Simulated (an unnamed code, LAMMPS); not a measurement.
# How settings change the result for liquid Al56Cu44 (at. %) at 1700 K (71 atoms)

Aim: see how far forces, energy and pressure of liquid Al56Cu44 (at. %) at 1700 K (71 atoms) move when the settings change, and what each change costs. A setting counts as converged where the r.m.s. difference of forces stays under 1 % of the r.m.s. force.

Program: the unnamed code. Level of theory: Kohn-Sham DFT, PBE, PAW (set soft_2), plane waves. Results are calculated unless marked as measured.

### 1. The starting structure

The cell holds 71 atoms: 40 Al and 31 Cu. Cell: a = 10.673 Å, b = 10.673 Å, c = 10.673 Å, α = 90.0°, β = 90.0°, γ = 90.0°. 71 atoms (40 Al, 31 Cu) placed at random at 4.38 g/cm³, melted at 1800 K for 10 ps at fixed volume with the EAM Al-Cu potential (Cai and Ye, Phys. Rev. B 54, 8398 (1996)). Snapshot at the end of a hold of 10 ps at 1700 K and zero pressure.

Before any run, some limits are plain. The starting topology of bonds comes from the classical model, and needn't be the one that DFT or experiment would give. The electron count is odd and the run has no spin polarisation.

### 2. Making the structure

A classical potential makes the cell.

This step: classical MD, EAM Al-Cu potential (Cai and Ye, Phys. Rev. B 54, 8398 (1996)) (LAMMPS 22 Jul 2025 - Update 4).

Input file in.lmp:

```
# melt-quench of Al40Cu31
units metal
atom_style atomic
boundary p p p
region box block 0 10.4991 0 10.4991 0 10.4991
create_box 2 box
mass 1 26.9815   # Al
mass 2 63.5460   # Cu
create_atoms 1 random 40 556737 NULL overlap 1.83 maxtry 2000
create_atoms 2 random 31 556744 NULL overlap 1.83 maxtry 2000
pair_style eam/alloy
pair_coeff * * AlCu.eam.alloy Al Cu
neigh_modify delay 0 every 1 check yes
thermo_style custom step time temp pe press density
thermo_modify norm yes
timestep 0.002
thermo 100
min_style cg
minimize 1e-4 1e-4 200 2000
reset_timestep 0
velocity all create 1800 556738 mom yes dist gaussian
fix lim all nve/limit 0.05
fix lan all langevin 1800 1800 0.2 556739 zero yes
thermo 500
run 1000 post no
unfix lim
unfix lan
thermo 833
fix md all nvt temp 1800 1800 0.2
run 5000 post no
unfix md
thermo 833
fix md all npt temp 1800 1700 0.2 iso 0 0 2
run 2500 post no
unfix md
compute msd all msd com yes
thermo 1250
fix md all npt temp 1700 1700 0.2 iso 0 0 2
run 5000 post no
print "== T1700: mean square displacement over the hold $(c_msd[4]:%.2f) A^2"
unfix md
uncompute msd
write_dump all custom T1700.dump id type xs ys zs modify sort id
```

Launch:

```
$ lmp -in in.lmp -log none -nocite
```

Numbers of over 12 decimals in the logs are rounded to 6 here.

Log:

```text
LAMMPS (22 Jul 2025 - Update 4)
Created orthogonal box = (0 0 0) to (10.4991 10.4991 10.4991)
Created 40 atoms
Created 31 atoms
   Step          Time           Temp          PotEng         Press         Density
         0   0              0             -2.2631287      305702.22      4.3750156
        62   0.124          0             -3.4708543     -76102.243      4.3750156
Minimization stats:
  Stopping criterion = energy tolerance
  Energy initial, next-to-last, final =
     -2.26312873499142  -3.47055688375116  -3.47085427309872
  Force two-norm initial, final = 56.868787 0.32256799
  Iterations, force evaluations = 62 82
   Step          Time           Temp          PotEng         Press         Density
         0   0              1800          -3.4708543     -61070.89       4.3750156
       500   1              1706.5015     -3.2585454      28815.575      4.3750156
      1000   2              1873.9062     -3.2497707      35783.69       4.3750156
   Step          Time           Temp          PotEng         Press         Density
      1000   2              1873.9062     -3.2497707      35783.69       4.3750156
      1666   3.332          1855.1606     -3.2465282      37753.212      4.3750156
      2499   4.998          1710.0877     -3.2595005      33582.803      4.3750156
      3332   6.664          2009.557      -3.2276016      48156.667      4.3750156
      4165   8.33           1719.851      -3.2525956      36481.815      4.3750156
      4998   9.996          1774.4036     -3.2794769      25980.663      4.3750156
      5831   11.662         1825.6336     -3.2432558      38117.668      4.3750156
[... 1 line left out ...]
   Step          Time           Temp          PotEng         Press         Density
[... 5 lines left out ...]
   Step          Time           Temp          PotEng         Press         Density
[... 2 lines left out ...]
     10000   20             1701.7798     -3.2052044     -3972.3342      4.0055577
     11250   22.5           1818.7233     -3.2588028     -1876.8402      4.1771372
     12500   25             1674.0405     -3.1932172     -14721.342      3.9613946
     13500   27             1503.2271     -3.2177162      12526.844      4.1647604
== T1700: mean square displacement over the hold 65.54 A^2
```

### 3. Plane-wave single point

This run is the reference for what follows, at a cutoff of 420 eV.

Input file input.yaml:

```yaml
crystal:
  lattice:
    - [10.67289, 0.0, 0.0]
    - [0.0, 10.67289, 0.0]
    - [0.0, 0.0, 10.67289]
  atoms:
    - { symbol: Al, position: [0.04921, 0.91749, 0.50602] }
    - { symbol: Al, position: [0.34695, 0.31794, 0.01286] }
    - { symbol: Al, position: [0.72055, 0.89284, 0.96138] }
    - { symbol: Al, position: [0.36994, 0.07925, 0.91815] }
    - { symbol: Al, position: [0.30064, 0.13127, 0.15615] }
    - { symbol: Al, position: [0.52098, 0.5464, 0.06819] }
    - { symbol: Al, position: [0.37788, 0.14595, 0.47982] }
    - { symbol: Al, position: [0.58924, 0.32152, 0.03366] }
    - { symbol: Al, position: [0.40758, 0.98776, 0.27799] }
    - { symbol: Al, position: [0.92934, 0.36949, 0.32696] }
    - { symbol: Al, position: [0.51485, 0.29614, 0.79485] }
    - { symbol: Al, position: [0.01109, 0.39548, 0.91948] }
    - { symbol: Al, position: [0.85665, 0.61457, 0.91475] }
    - { symbol: Al, position: [0.46776, 0.69438, 0.31092] }
    - { symbol: Al, position: [0.16437, 0.46127, 0.58019] }
    - { symbol: Al, position: [0.40387, 0.42929, 0.24262] }
    - { symbol: Al, position: [0.53292, 0.7885, 0.11196] }
    - { symbol: Al, position: [0.64228, 0.27815, 0.51443] }
    - { symbol: Al, position: [0.5574, 0.02899, 0.0702] }
    - { symbol: Al, position: [0.53905, 0.78602, 0.60482] }
    - { symbol: Al, position: [0.71933, 0.87669, 0.23998] }
    - { symbol: Al, position: [0.31714, 0.88878, 0.52911] }
    - { symbol: Al, position: [0.65043, 0.50587, 0.58355] }
    - { symbol: Al, position: [0.94901, 0.97283, 0.76612] }
    - { symbol: Al, position: [0.17291, 0.03143, 0.69005] }
    - { symbol: Al, position: [0.74054, 0.25777, 0.22276] }
    - { symbol: Al, position: [0.80585, 0.39267, 0.75835] }
    - { symbol: Al, position: [0.23644, 0.92148, 0.06424] }
    - { symbol: Al, position: [0.63212, 0.48439, 0.30981] }
    - { symbol: Al, position: [0.32123, 0.68287, 0.00634] }
    - { symbol: Al, position: [0.79336, 0.12167, 0.66442] }
    - { symbol: Al, position: [0.13562, 0.54934, 0.30752] }
    - { symbol: Al, position: [0.95662, 0.24339, 0.08625] }
    - { symbol: Al, position: [0.8739, 0.62123, 0.31347] }
    - { symbol: Al, position: [0.82871, 0.90023, 0.53809] }
    - { symbol: Al, position: [0.75914, 0.75857, 0.75093] }
    - { symbol: Al, position: [0.39719, 0.38825, 0.63192] }
    - { symbol: Al, position: [0.56066, 0.02772, 0.61224] }
    - { symbol: Al, position: [0.09982, 0.65204, 0.7869] }
    - { symbol: Al, position: [0.97072, 0.86638, 0.99088] }
    - { symbol: Cu, position: [0.10754, 0.08866, 0.93719] }
    - { symbol: Cu, position: [0.19414, 0.24306, 0.32048] }
    - { symbol: Cu, position: [0.12018, 0.86794, 0.84554] }
    - { symbol: Cu, position: [0.1808, 0.28869, 0.83192] }
    - { symbol: Cu, position: [0.1819, 0.68873, 0.51917] }
    - { symbol: Cu, position: [0.98577, 0.2247, 0.76753] }
    - { symbol: Cu, position: [0.18263, 0.07061, 0.45369] }
    - { symbol: Cu, position: [0.47857, 0.22725, 0.29816] }
    - { symbol: Cu, position: [0.31674, 0.68372, 0.71916] }
    - { symbol: Cu, position: [0.37347, 0.15809, 0.67581] }
    - { symbol: Cu, position: [0.10398, 0.70149, 0.06548] }
    - { symbol: Cu, position: [0.2422, 0.74318, 0.23656] }
    - { symbol: Cu, position: [0.55013, 0.76816, 0.85315] }
    - { symbol: Cu, position: [0.97828, 0.84814, 0.2643] }
    - { symbol: Cu, position: [0.88431, 0.31162, 0.55179] }
    - { symbol: Cu, position: [0.92395, 0.09292, 0.45011] }
    - { symbol: Cu, position: [0.48572, 0.54631, 0.81957] }
    - { symbol: Cu, position: [0.37644, 0.89634, 0.77899] }
    - { symbol: Cu, position: [0.02359, 0.06012, 0.20067] }
    - { symbol: Cu, position: [0.84023, 0.72546, 0.13249] }
    - { symbol: Cu, position: [0.96395, 0.69802, 0.50359] }
    - { symbol: Cu, position: [0.22729, 0.51948, 0.84968] }
    - { symbol: Cu, position: [0.80116, 0.06066, 0.08957] }
    - { symbol: Cu, position: [0.84264, 0.46601, 0.12534] }
    - { symbol: Cu, position: [0.6488, 0.02852, 0.38372] }
    - { symbol: Cu, position: [0.70298, 0.71546, 0.42488] }
    - { symbol: Cu, position: [0.57251, 0.03038, 0.8272] }
    - { symbol: Cu, position: [0.75496, 0.18031, 0.91661] }
    - { symbol: Cu, position: [0.10354, 0.2585, 0.53271] }
    - { symbol: Cu, position: [0.43234, 0.61879, 0.54956] }
    - { symbol: Cu, position: [0.18802, 0.47457, 0.08219] }
kpoints:
  mp_grid: { grid: [2, 2, 2] }
hamiltonian:
  xc: pbe
scf:
  occupations: { method: methfessel_paxton, width: 0.15 }
output:
  forces: true
  stress: true
  populations: true
  dos:
    method: { smearing: { sigma: 0.08 } }
    de: 0.1
    projected: { site_lists: { Al: [Al], Cu: [Cu] } }
  eigenvalues: true
  write_density: true
  write_potential: true
  volumetric_format: npy
  elf: true
```

Launch:

```
$ dft run input.yaml --threads 4 --pin off --max-ram 8192MiB --backend cpu --events-out ev --progress --plain --runs-dir out
```

Log:

```text
Engine: dft, aarch64-unknown-linux-gnu
Pseudopotentials: kind: paw
Pseudopotential: Al, paw, valence charge 3, recommended cutoff 420 eV (normal), Al.paw
Pseudopotential: Cu, paw, valence charge 19, recommended cutoff 420 eV (normal), Cu.paw
Functional definition: PBE
  parameter kappa = 0.804
  parameter beta = 0.066725
  exchange = pbe_x(kappa = kappa, mu = beta*pi^2/3)
  correlation = pbe_c(beta = beta)
Crystal: 71 atoms, lattice volume = 1215.755 Å³
Basis set: ecut = 420 eV, 23847 PW (Γ), exchange–correlation on 144×144×144 points (8 copies of the dense FFT grid, shifted against one another)
Bands: 426, of which v1, the nominal top of the filled ones, is band 355 counted from 1 (354 counted from 0)
Symmetry: 1 space group operations
Space group: P1 (ITA 1), of the structure as read, at distance tolerance 1.1e-4 Å
k-points: 8
Non-local potential: Al, projectors of the file, l = 0: 2, l = 1: 2, l = 2: 1
Non-local potential: Cu, projectors of the file, l = 0: 3, l = 1: 2, l = 2: 3, l = 3: 1
PAW form: soft (Blöchl's): semilocal exchange-correlation on the pseudo side does not see the compensation charge
PAW one-centre angular grid: Al, 110 points (default); XC on 64 Gauss nodes
PAW one-centre angular grid: Cu, 590 points (default); XC on 64 Gauss nodes
Initial density: superposition of atomic densities (neutral atoms: chi_scale 0, normalization atom), corrected by the library's trained network
Initial wavefunctions: pseudopotential atomic-orbital guess
Functional: x = pbe(κ = 0.804, μ = 0.219515), c = pbe(β = 0.066725)
SCF iter   1: F=—  HF=-226862.159359 eV  |F-HF|=—  |Δ(HF+E_count)|=         —  Δρ=2.75e-3  dr2=2.36e-1  ethr=1.77e-3  ⟨swp⟩=6.5  Hψ=13724  notcnv=0  defer=2
preconditioner: auto → Kerker (q_TF=auto, 2.494 Å⁻¹)  [metal: Δε(μ)=0.014 eV  Ē_g=5.974 eV  σ=0.150 eV  W_gap=0.08  n_scr=304 (ndim 8)  ℏωp=22.9 eV  f_vac=0.001  D(μ)=29.77/eV (n_scr^D=178)]
SCF iter   2: F=—  HF=-226862.158400 eV  |F-HF|=—  |Δ(HF+E_count)|=   9.59e-4  S|Δr|=    0.00e0  Δρ=1.46e-3  dr2=1.08e-1  ethr=3.32e-5  ⟨swp⟩=2.0  Hψ=4607  notcnv=0  defer=2
SCF iter   3: F=—  HF=-226862.151881 eV  |F-HF|=—  |Δ(HF+E_count)|=   6.52e-3  S|Δr|=    0.00e0  Δρ=1.58e-3  dr2=3.53e-2  ethr=1.53e-5  ⟨swp⟩=2.0  Hψ=4491  notcnv=0  defer=2
SCF iter   4: F=—  HF=-226862.146193 eV  |F-HF|=—  |Δ(HF+E_count)|=   5.69e-3  S|Δr|=    0.00e0  Δρ=2.23e-4  dr2=1.35e-3  ethr=4.98e-6  ⟨swp⟩=2.0  Hψ=5444  notcnv=0  defer=2
SCF iter   5: F=—  HF=-226862.146125 eV  |F-HF|=—  |Δ(HF+E_count)|=   6.75e-5  S|Δr|=    0.00e0  Δρ=1.13e-4  dr2=4.20e-4  ethr=1.91e-7  ⟨swp⟩=1.8  Hψ=3006  notcnv=0  defer=2
SCF iter   6: F=—  HF=-226862.146084 eV  |F-HF|=—  |Δ(HF+E_count)|=   4.18e-5  S|Δr|=    0.00e0  Δρ=1.10e-4  dr2=1.16e-4  ethr=5.93e-8  ⟨swp⟩=2.0  Hψ=5792  notcnv=0  defer=2
SCF iter   7: F=—  HF=-226862.146055 eV  |F-HF|=—  |Δ(HF+E_count)|=   2.88e-5  S|Δr|=    0.00e0  Δρ=3.47e-5  dr2=2.35e-5  ethr=1.63e-8  ⟨swp⟩=2.0  Hψ=5793  notcnv=0  defer=2
SCF iter   8: F=—  HF=-226862.146952 eV  |F-HF|=—  |Δ(HF+E_count)|=   8.97e-4  S|Δr|=    0.00e0  Δρ=1.45e-5  dr2=5.18e-6  ethr=3.32e-9  ⟨swp⟩=2.0  Hψ=5871  notcnv=0  defer=2
SCF iter   9: F=—  HF=-226862.146952 eV  |F-HF|=—  |Δ(HF+E_count)|=   5.36e-8  S|Δr|=    0.00e0  Δρ=1.24e-5  dr2=1.88e-6  ethr=7.30e-10  ⟨swp⟩=2.0  Hψ=5870  notcnv=0  defer=2
SCF iter  10: F=—  HF=-226862.146951 eV  |F-HF|=—  |Δ(HF+E_count)|=   2.00e-7  S|Δr|=    0.00e0  Δρ=5.73e-6  dr2=5.55e-7  ethr=2.65e-10  ⟨swp⟩=2.0  Hψ=5855  notcnv=0  defer=2
SCF iter  11: F=—  HF=-226862.146951 eV  |F-HF|=—  |Δ(HF+E_count)|=   1.40e-8  S|Δr|=    0.00e0  Δρ=1.92e-6  dr2=1.09e-7  ethr=7.83e-11  ⟨swp⟩=2.0  Hψ=4574  notcnv=0  defer=2
SCF iter  12: F=-226862.146951 eV  HF=-226862.146951 eV  |F-HF|=6.66e-8  |Δ(HF+E_count)|=   3.58e-9  S|Δr|=    0.00e0  Δρ=2.47e-6  dr2=5.95e-8  ethr=1.41e-11  ⟨swp⟩=13.0  Hψ=23450  notcnv=0
SCF 1 converged in 12 iterations: F = -226862.146951 eV  dr2 = 5.95e-8
  greatest PAW one-centre occupation: 1.000 electrons in one spin orbital (limit 2), on the Cu atom at site 53 (counted from 0), in its partial waves of l = 0
SCF converged after 12 iterations
Stability not checked: this state was not tested for a lower state beside it, because cold or Methfessel-Paxton smearing, or corrected tetrahedra, fill the levels in a way that the test cannot read (fill_not_monotonic; see scf.lower_state_search)
Free energy (F): -226862.146951 eV
Harris-Foulkes:  -226862.146951 eV  (|F-HF|=6.66e-8)
Internal energy: -226862.133627 eV  (E = F + TS)
E sigma→0 (E₀):  -226862.143620 eV
Entropy (-TS):   -0.013324 eV (-0.188 meV/atom)
Fermi energy:    8.784979 eV
Step filling:    the computed levels leave a gap of 0.0009 eV = 0.0 smearing widths at the electron count; against every level under it full and every level over it empty, smearing changes F+E_penalty+E_count by -5.771 meV and its σ→0 estimate by -2.440 meV
--- Per-component energies (eV) ---
  E_band       = -15445.154308
  E_kinetic    = 10147.595762
  E_local      = -207400.963297  (includes V_loc(G=0)·N_el)
  E_nonlocal   = 12522.506303
  E_hartree    = 94082.543636
  E_xc         = -4319.037377
  E_vxc        = -4677.332738  (∫ρ·V_xc dr)
  E_paw        = -70267.743737  (= ΣΔE_a)
  E_vpaw       = -14202.058633  (= ΣTr[D̂ρ^β])
  E_aug_tail   = 0.008671  (compensation charges beyond the density's cutoff)
  E_ewald      = -61627.043587
  E_smearing   = -0.013324  (= −TS)
  E_closure    = -0.000000  (closes the sum)
  Σ components = -226862.146951   (vs F -226862.146951, Δ=0.00e0)
--- Forces (eV/Å), atoms counted from 1 ---
  atom   1  Al     1.09120957    -1.87539377    -0.08671739
  atom   2  Al    -0.33337302     0.85357911    -0.68371603
  atom   3  Al     0.51964226    -0.67045773    -0.33610535
  atom   4  Al    -0.75468993     0.67081142    -0.59004462
  atom   5  Al    -1.19596174     1.51959974    -0.86135333
  atom   6  Al     0.43462787     0.60525847    -0.78243076
  atom   7  Al     0.99497417     0.76678222    -2.50022164
  atom   8  Al     0.67716934    -0.51568819     0.02743173
  atom   9  Al     1.26062706    -2.33587813     1.48589288
  atom  10  Al     0.92607059    -0.10854148     0.57335643
  atom  11  Al     1.55246635    -0.69173070     1.68839363
  atom  12  Al    -0.16967250     1.74572275    -0.12332220
  atom  13  Al     0.37757319    -0.57698689     0.69124423
  atom  14  Al    -0.34810057    -0.35997944     1.33713721
[...]
atom  70  Cu    -0.46912236    -1.70798000    -1.48441716
  atom  71  Cu     0.24985506     0.20125756     0.21823423
  max |Σ_I F_I| component: 4.15e-5 eV/Å
--- Stress (GPa, compression-positive) ---
       -1.964452      -0.538639       0.576894
       -0.538639      -0.763529      -0.540588
        0.576893      -0.540588      -1.912430
  P = ⅓ Tr σ = -1.5468 GPa (-15.468 kbar)
--- Band table (eV; the first three rows and the last of 8) ---
  k-point 0: bands = ["-104.8818", "-104.8184", "-104.6748", "-104.4936", [... 410 levels ...], "12.7582", "12.8618", "12.9111", "12.9694", "13.0525", "13.1272", "13.1395", "13.2014", "13.2721", "13.3555", "13.4419", "13.4949"]
[...]
--- Löwdin populations: 71 sites ---
  site symbol       q [e]
     0     Al      3.5025
     1     Al      3.2528
     2     Al      3.3351
[...]
70     Cu     18.4700
  spilling = 0.006228 (of n_electrons = 709.000000)
```

Run time: 5.1 min. Hardware: 4 threads of Arm Neoverse V1, shared host; peak memory 6.2 GiB; 20 min of CPU time.

The column dr2 measures how far the density is from self-consistency, as an energy; F and HF (Harris–Foulkes) agree once it is small.

The program notes that it cut back its work space to fit the memory limit.

Read from the output:

| Quantity | Value |
| --- | --- |
| free energy | -226862.1470 eV |
| free energy per atom | -3195.2415 eV/atom |
| SCF cycles | 12 |
| pressure | -1.547 GPa |
| r.m.s. force component | 0.8398 eV/Å |
| longest force | 3.559 eV/Å |
| Fermi energy | 8.785 eV |
| levels partly filled by over 2 per cent | 27 |
| spilling of the projection | 0.006228 |

The r.m.s. force component of 0.84 eV/Å and the pressure of -1.5 GPa set the scale for the differences below.

### 4. Cutoff 300 eV

The basis is cut, and this run measures the price in accuracy. It goes from 420 to 300 eV.

Edit input.yaml of step 3 so:

```diff
@@ -22,5 +22,3 @@
   eigenvalues: true
-  write_density: true
-  write_potential: true
-  volumetric_format: npy
-  elf: true
+basis:
+  ecutwfc: "300 eV"
```

Log:

```text
Warning: basis.ecutwfc = 300 eV is below the records' recommended 420 eV, and the density's cutoff is lower with it unless basis.ecutrho_ratio is high enough to keep the records' density cutoff: compare with a run at a higher cutoff
[...]
Crystal: 71 atoms, lattice volume = 1215.755 Å³
Basis set: ecut = 300 eV, 14363 PW (Γ), exchange–correlation on 128×128×128 points (8 copies of the dense FFT grid, shifted against one another)
Bands: 426, of which v1, the nominal top of the filled ones, is band 355 counted from 1 (354 counted from 0)
Symmetry: 1 space group operations
[...]
k-points: 8
[...]
SCF iter   1: F=—  HF=-226852.914222 eV  |F-HF|=—  |Δ(HF+E_count)|=         —  Δρ=4.04e-3  dr2=2.59e-1  ethr=1.77e-3  ⟨swp⟩=6.2  Hψ=13594  notcnv=0  defer=2
[...]
SCF iter  12: F=-226852.496867 eV  HF=-226852.496867 eV  |F-HF|=3.05e-8  |Δ(HF+E_count)|=   2.69e-8  S|Δr|=    0.00e0  Δρ=1.60e-6  dr2=6.04e-8  ethr=1.41e-11  ⟨swp⟩=8.0  Hψ=15228  notcnv=0
SCF 1 converged in 12 iterations: F = -226852.496867 eV  dr2 = 6.04e-8
[...]
SCF converged after 12 iterations
[...]
Free energy (F): -226852.496867 eV
[...]
Internal energy: -226852.483320 eV  (E = F + TS)
E sigma→0 (E₀):  -226852.493480 eV
Entropy (-TS):   -0.013547 eV (-0.191 meV/atom)
Fermi energy:    8.771883 eV
[...]
--- Forces (eV/Å), atoms counted from 1 ---
  atom   1  Al     1.10170936    -1.86323473    -0.08442983
  atom   2  Al    -0.31649320     0.85525947    -0.68987405
  atom   3  Al     0.52618104    -0.67315561    -0.32140434
  atom   4  Al    -0.76134843     0.68380476    -0.59631606
  atom   5  Al    -1.19456911     1.51460714    -0.86246812
  atom   6  Al     0.44632910     0.59878927    -0.76936281
  atom   7  Al     0.98107712     0.77868690    -2.47306774
  atom   8  Al     0.67751555    -0.51759655     0.02949813
  atom   9  Al     1.26556274    -2.36667714     1.48925590
  atom  10  Al     0.94849830    -0.10728343     0.56804889
  atom  11  Al     1.55321396    -0.69731638     1.68514220
  atom  12  Al    -0.17648821     1.76006830    -0.10145899
  atom  13  Al     0.38235454    -0.58245875     0.67163783
  atom  14  Al    -0.34130162    -0.36635188     1.32862725
[...]
atom  70  Cu    -0.48555034    -1.67180359    -1.45668897
  atom  71  Cu     0.23455012     0.15793934     0.26147251
  max |Σ_I F_I| component: 6.06e-5 eV/Å
--- Stress (GPa, compression-positive) ---
       -1.549398      -0.549469       0.594764
       -0.549469      -0.248035      -0.547964
        0.594764      -0.547964      -1.488558
  P = ⅓ Tr σ = -1.0953 GPa (-10.953 kbar)
--- Band table (eV; the first three rows and the last of 8) ---
[...]
--- Löwdin populations: 71 sites ---
  site symbol       q [e]
     0     Al      3.4992
     1     Al      3.2506
     2     Al      3.3322
[...]
70     Cu     18.4726
  spilling = 0.006209 (of n_electrons = 709.000000)
```

It took 3 min on 4 threads; peak memory 6.1 GiB.

The program notes that the cutoff lies under the one recommended for these potentials.

Forces differ from the reference by 20 meV/Å r.m.s., 2.4 % of their size, over a tolerance of 1 %; the energy by +136 meV/atom and the pressure by +0.45 GPa. The setting is coarser than the default on purpose.

[end of part 1 of 2]

[Logs are printed without paths, hosts, clocks, repeated set-up lines and the standing remarks that a program may print on its own settings, such as how far it seeks lower states.]

[Hosts, paths, dates, database ids (printed as entryN), source tags and the programs' standing remarks are cut or masked in the printed files.]
